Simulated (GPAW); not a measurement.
# Hf2CCl2 MXene monolayer: simulated STM images, part 2 of 2

Wanted: filled- and empty-state images of Hf2CCl2 MXene monolayer, with its work function.

GPAW 26.7.0; GPAW, PAW setups; layer in a repeated cell with vacuum, relaxation of atoms and in-plane cell (the session's first sound run).

So far. Step 2 (Relaxation): The relaxation lowered the energy of the cell by 0.364 eV (energies extrapolated to zero smearing; the optimiser's log prints free energies). The largest force left on a free atom is 0.0082 eV/Å.

### Step 3. The slab's potential

With the geometry fixed, the planar mean of the potential gives the vacuum level on each side.

This step: GPAW, PAW setups; slab in vacuum (GPAW 26.7.0).

The cell differs from the one that the last finished run ended in (c 20.133 → 19.919 Å).

Contents of run.py:

```python
import json
import numpy as np
from ase import Atoms
from ase.dft.stm import STM
from gpaw import GPAW, PW

slab = Atoms(
    ['Cl', 'Hf', 'C', 'Hf', 'Cl'],
    positions=[
        [-0.00000, 1.96813, 7.00000],
        [1.70444, 0.98406, 8.79013],
        [0.00000, -0.00000, 9.95976],
        [-0.00000, 1.96813, 11.12939],
        [1.70444, 0.98406, 12.91952]],
    cell=[[3.40889, -0.0, 0.0], [-1.70444, 2.95218, 0.0], [0.0, 0.0, 19.9195]],
    pbc=[True, True, False])

slab.calc = GPAW(mode=PW(500), xc='PBE', kpts={'size': (12, 12, 1), 'gamma': True},
                 occupations={'name': 'fermi-dirac', 'width': 0.05}, nbands='160%',
                 convergence={'density': 1e-05}, maxiter=200,
                 poissonsolver={'dipolelayer': 'xy'},
                 symmetry={'tolerance': 1e-3}, txt='slab.txt')
result = {}
energy = slab.get_potential_energy()
fermi = slab.calc.get_fermi_level()
v = slab.calc.get_electrostatic_potential().mean((0, 1)) - fermi
n = slab.calc.get_pseudo_density().mean((0, 1))
L = slab.cell[2, 2]
z = np.arange(len(v)) * L / len(v)
low, high = slab.positions[:, 2].min(), slab.positions[:, 2].max()
below, above = np.interp([low - 4.8, high + 4.8], z, v)
slopes = [np.interp(x, z, np.gradient(v, z)) for x in (low - 4.8, high + 4.8)]
eps = np.array([[slab.calc.get_eigenvalues(k, s) for k in range(len(slab.calc.get_ibz_k_points()))]
                for s in range(slab.calc.get_number_of_spins())]) - fermi
top, bottom = eps[eps < 0].max(), eps[eps > 0].min()
dipole = slab.get_dipole_moment()[2]
print(f'energy {energy:.4f} eV, Fermi level {fermi:.4f} eV, dipole {dipole:.5f} e A')
print(f'potential 4.8 A off the faces, from the Fermi level: lower {below:.4f} eV, upper {above:.4f} eV')
print(f'slope of the potential there: lower {slopes[0]:.5f}, upper {slopes[1]:.5f} eV/A')
print(f'nearest levels on the mesh: {top:.4f} and {bottom:.4f} eV')
print('magnetic moment', round(slab.get_magnetic_moment(), 3))
result.update(energy=energy, fermi=fermi, dipole=dipole, below=below, above=above, slopes=slopes, edges=[top, bottom],
              z=z.tolist(), v=v.tolist(), n=n.tolist(), positions=slab.positions.tolist(),
              forces=slab.get_forces(apply_constraint=False).tolist(), moments=slab.get_magnetic_moments().tolist())

# Images need the states of the whole zone, up to time reversal
slab.calc = slab.calc.fixed_density(symmetry={'point_group': False}, txt='states.txt', nbands='250%',
                                    convergence={'bands': 'CBM+1.8'})
stm = STM(slab)
result['stm'] = []
for bias in [-2.0, -1.0, 1.5]:
    height = high + 3.5
    current = stm.get_averaged_current(bias, height)
    x, y, h = stm.scan(bias, current)
    i, f = divmod(height / L * stm.ldos.shape[2], 1)
    I = abs((1 - f) * stm.ldos[:, :, int(i)] + f * stm.ldos[:, :, int(i) + 1])
    print(f'bias {bias} V: mean current at 3.5 A {current:.4e}, corrugation {np.ptp(h):.4f} A')
    result['stm'].append(dict(bias=bias, current=current, h=(h - high).tolist(), I=I.tolist()))
json.dump(result, open('result.json', 'w'))
```

The run is started by

```
$ OMP_NUM_THREADS=1 OPENBLAS_NUM_THREADS=1 python run.py
```

Output:

```text
energy -35.1056 eV, Fermi level 1.7639 eV, dipole 0.00021 e A
potential 4.8 A off the faces, from the Fermi level: lower 3.9070 eV, upper 3.9010 eV
slope of the potential there: lower 0.00003, upper -0.00003 eV/A
nearest levels on the mesh: -0.1914 and 0.0462 eV
magnetic moment 0.0
bias -2.0 V: mean current at 3.5 A 2.4172e-06, corrugation 0.2705 A
bias -1.0 V: mean current at 3.5 A 1.6617e-06, corrugation 0.2259 A
bias 1.5 V: mean current at 3.5 A 1.2214e-05, corrugation 0.0926 A
```

It took 5.2 min on 1 thread of Arm Neoverse V2, shared host; peak memory 0.73 GiB.

Numbers from this step:

* dipole along the normal: 2.07e-4 e·Å
* levels nearest the Fermi level on the mesh: -0.1914, 0.04616 eV from the Fermi level
* upper work function: 3.901 eV
* lower work function: 3.907 eV
* corrugation -2: 0.2705 Å
* corrugation -1: 0.2259 Å
* corrugation 1.5: 0.09265 Å

The electrostatic potential energy of an electron (without an applied field's), less the Fermi level, planar mean oscillates, so the rows of the table below give means over windows of 1.8 Å about each position, cut where the curve ends. Its maxima inside the range that stand out by 2 % of the span (Å: eV): 7.8: -4.40, 9.6: -8.61, 10.3: -8.61, 12.1: -4.40. Its minima: 7.0: -17.3, 8.8: -20.4, 10.0: -11.5, 11.1: -20.4, 12.9: -17.3.

Table of electrostatic potential energy of an electron (without an applied field's), less the Fermi level, planar mean by z; means over each step:

```
z (Å)  electrostatic potential energy of an electron (without an applied field's), less the Fermi level, planar mean (eV)
 0.90                                                                                                                3.91
 2.70                                                                                                                3.91
 4.50                                                                                                                3.88
 6.30                                                                                                               -3.87
 8.10                                                                                                               -11.5
 9.90                                                                                                               -11.1
11.70                                                                                                               -11.8
13.50                                                                                                               -4.95
15.30                                                                                                                3.85
17.10                                                                                                                3.90
18.90                                                                                                                3.90
```

The pseudo valence density, planar mean oscillates, so the rows of the table below give means over windows of 1.52 Å about each position, cut where the curve ends. Its maxima inside the range that stand out by 2 % of the span (Å: e/Å³): 7.2: 0.495, 8.7: 1.04, 11.2: 1.04, 12.7: 0.495. Its minima: 8.0: 0.303, 10.1: 0.520, 12.0: 0.303.

Table of pseudo valence density, planar mean by z; means over each step:

z (Å), pseudo valence density, planar mean (e/Å³) and a bar:
```
     2.28       0.00 
     3.80       0.00 
     5.32       0.03 #
     6.84       0.39 ##################
     8.36       0.63 ############################
     9.88       0.56 #########################
    11.40       0.67 ##############################
    12.92       0.41 ###################
    14.44       0.04 ##
    15.96       0.00 
    17.48       0.00
```

Tip height over the top atom over a1 and a2. Sample bias -2 V, constant current at the mean current 3.5 Å over the top atom.

Ten even steps from '0' (3.34 Å) to '9' (3.61 Å):
```
555555444444555555
555443333333445555
554332111123345555
554321000123455666
553210000123556666
543100000134567776
643100001346677776
643100013467788877
643111134678888887
643222346788999887
643333467889999887
554345567899999876
554455678899998876
555556778899988776
555566778888887766
555566777888777665
555566667777666655
555555566666555555
```
Columns: a1 from 0 to 0.944; rows upwards: a2 from 0 to 0.944.

Local density of states summed over the bias window over a1 and a2. Sample bias -2 V, constant height 3.5 Å over the top atom.

Values in units of 1e-6 arbitrary, 12 rows by 16 columns, each cell a mean:
```
2.4 2.3 2.3 2.3 2.2 2.2 2.2 2.2 2.2 2.2 2.2 2.2 2.3 2.3 2.3 2.4
2.3 2.3 2.2 2.1 2.0 2.0 1.9 1.9 1.9 2.0 2.1 2.2 2.3 2.3 2.4 2.4
2.4 2.2 2.1 2.0 1.8 1.8 1.7 1.8 1.8 2.0 2.1 2.2 2.4 2.4 2.5 2.4
2.4 2.2 2.0 1.9 1.7 1.7 1.7 1.7 1.9 2.1 2.2 2.4 2.5 2.6 2.6 2.5
2.4 2.2 2.0 1.8 1.7 1.7 1.8 1.9 2.1 2.3 2.5 2.7 2.8 2.8 2.8 2.6
2.4 2.2 2.0 1.9 1.8 1.8 2.0 2.1 2.4 2.6 2.8 3.0 3.0 3.0 2.9 2.7
2.4 2.2 2.0 2.0 2.0 2.1 2.2 2.5 2.7 3.0 3.2 3.2 3.2 3.1 2.9 2.7
2.4 2.2 2.1 2.1 2.2 2.3 2.5 2.7 3.0 3.2 3.3 3.3 3.2 3.1 2.9 2.6
2.4 2.3 2.2 2.3 2.4 2.5 2.7 2.9 3.1 3.2 3.3 3.2 3.1 2.9 2.7 2.5
2.4 2.3 2.3 2.4 2.5 2.6 2.8 2.9 3.0 3.1 3.1 3.0 2.9 2.8 2.6 2.5
2.4 2.4 2.4 2.4 2.5 2.6 2.7 2.7 2.8 2.8 2.8 2.7 2.6 2.5 2.4 2.4
2.4 2.4 2.4 2.4 2.4 2.4 2.5 2.5 2.5 2.5 2.5 2.5 2.4 2.4 2.4 2.4
```
Columns: a1 from 0 to 0.944; rows upwards: a2 from 0 to 0.944.

Tip height over the top atom over a1 and a2. Sample bias -1 V, constant current at the mean current 3.5 Å over the top atom.

Ten even steps from '0' (3.37 Å) to '9' (3.59 Å):
```
555444444444444555
554433333333344555
544322111122344555
543211000112345555
543210000123456666
543100000134566766
543100001345677776
543100013457788877
643111134678888887
543212345788999887
543223457889999887
543334567899999876
544445678899998876
544456678899988766
555556778888887765
555556677888776655
555556667777666555
555555555655555555
```
Columns: a1 from 0 to 0.944; rows upwards: a2 from 0 to 0.944.

Local density of states summed over the bias window over a1 and a2. Sample bias -1 V, constant height 3.5 Å over the top atom.

Ten even steps from '0' (1.24 × 1e-6 arbitrary) to '9' (2.20 × 1e-6 arbitrary):
```
333333333333333333
333322222222233333
333221111112233333
332210000012233444
432100000012344444
432100000123455555
432100001234566665
432100012345677765
432100123457888875
432111234578999875
432222345789999875
432223456899999865
433334567899998765
333334567899987654
333344567888876544
333344566777665443
333344555555554433
333334444444443333
```
Columns: a1 from 0 to 0.944; rows upwards: a2 from 0 to 0.944.

Tip height over the top atom over a1 and a2. Sample bias 1.5 V, constant current at the mean current 3.5 Å over the top atom.

Ten even steps from '0' (3.462 Å) to '9' (3.554 Å):
```
011122333333221110
111122222222211111
111111111111111111
222100000001222222
322100000012233333
432100000123445554
432100001234566665
432100012346677766
532100123567888876
432101234678999876
432112346789999876
422122456899999865
321123467899998764
211123567899987653
111123567888876532
111123566777665321
001123456666543211
001123444544432110
```
Columns: a1 from 0 to 0.944; rows upwards: a2 from 0 to 0.944.

Local density of states summed over the bias window over a1 and a2. Sample bias 1.5 V, constant height 3.5 Å over the top atom.

Ten even steps from '0' (1.14 × 1e-5 arbitrary) to '9' (1.38 × 1e-5 arbitrary):
```
001112222222211100
111111111111111110
111111111111111111
211100000001112222
221100000011223333
321100000112334443
321100001123455554
421100011245667665
421100112456788765
421101124578999875
321111235689999865
321112346799999764
211112356899998653
211123457899987543
111123456788765432
101123456676654321
000123345555433210
001122334443322110
```
Columns: a1 from 0 to 0.944; rows upwards: a2 from 0 to 0.944.

The potential is flat to 2.9e-5 eV/Å where it is read, so the vacuum is wide enough.

### Step 4. A changed run

One more run, with changed settings.

run.py: that of step 3 with these lines changed.

```diff
@@ -3,3 +3,2 @@
 from ase import Atoms
-from ase.dft.stm import STM
 from gpaw import GPAW, PW
@@ -18,4 +17,4 @@
 slab.calc = GPAW(mode=PW(500), xc='PBE', kpts={'size': (12, 12, 1), 'gamma': True},
-                 occupations={'name': 'fermi-dirac', 'width': 0.05}, nbands='160%',
-                 convergence={'density': 1e-05}, maxiter=200,
+                 occupations={'name': 'fermi-dirac', 'width': 1.0}, nbands='160%',
+                 convergence={'density': 1e-05}, maxiter=100,
                  poissonsolver={'dipolelayer': 'xy'},
@@ -44,16 +43,2 @@
               forces=slab.get_forces(apply_constraint=False).tolist(), moments=slab.get_magnetic_moments().tolist())
-
-# Images need the states of the whole zone, up to time reversal
-slab.calc = slab.calc.fixed_density(symmetry={'point_group': False}, txt='states.txt', nbands='250%',
-                                    convergence={'bands': 'CBM+1.8'})
-stm = STM(slab)
-result['stm'] = []
-for bias in [-2.0, -1.0, 1.5]:
-    height = high + 3.5
-    current = stm.get_averaged_current(bias, height)
-    x, y, h = stm.scan(bias, current)
-    i, f = divmod(height / L * stm.ldos.shape[2], 1)
-    I = abs((1 - f) * stm.ldos[:, :, int(i)] + f * stm.ldos[:, :, int(i) + 1])
-    print(f'bias {bias} V: mean current at 3.5 A {current:.4e}, corrugation {np.ptp(h):.4f} A')
-    result['stm'].append(dict(bias=bias, current=current, h=(h - high).tolist(), I=I.tolist()))
 json.dump(result, open('result.json', 'w'))
```

Output:

```text
energy -34.6048 eV, Fermi level 1.0679 eV, dipole 0.00021 e A
potential 4.8 A off the faces, from the Fermi level: lower 4.8947 eV, upper 4.8887 eV
slope of the potential there: lower -0.05005, upper 0.05005 eV/A
nearest levels on the mesh: -0.0620 and 0.0595 eV
magnetic moment 0.0
```

Run time: 6.1 min. Hardware: 1 thread; peak memory 0.26 GiB.

The run finished. A setting was moved off its sound value on purpose, so it serves as a test and not as the result.

The fault put into the input: a smearing of electronvolts (width = 1.0).

### Step 5. Results

- work function, upper and lower face: 3.901 and 3.907 eV
- dipole along the normal: 2.1e-4 e Å, near the numerical noise
- corrugation at -2 V: 0.271 Å
- corrugation at -1 V: 0.226 Å
- corrugation at 1.5 V: 0.0926 Å

In words: The corrugation at constant current is largest at -2 V, where the tip height varies by 0.27 Å over the cell. Negative sample bias images filled states, positive bias empty ones. The images are of Tersoff-Hamann type: an s-wave tip, no tip-sample forces, heights closer than in a microscope. The starting lattice was a guess from atomic radii; the relaxation moved it by 4 %. The small printed dipole stands for a step of -3.7 meV from the lower to the upper face, and the probes find -6.0 meV; values this small are near the numerical noise of both. The layer's cell and atoms come from the relaxation; spin-orbit coupling and temperature are left out.

[Logs are printed without paths, hosts, clocks, repeated set-up lines and the standing remarks that a program may print on its own settings, such as how far it seeks lower states.]

[Hosts, paths, dates, database ids (printed as entryN), source tags and the programs' standing remarks are cut or masked in the printed files.]
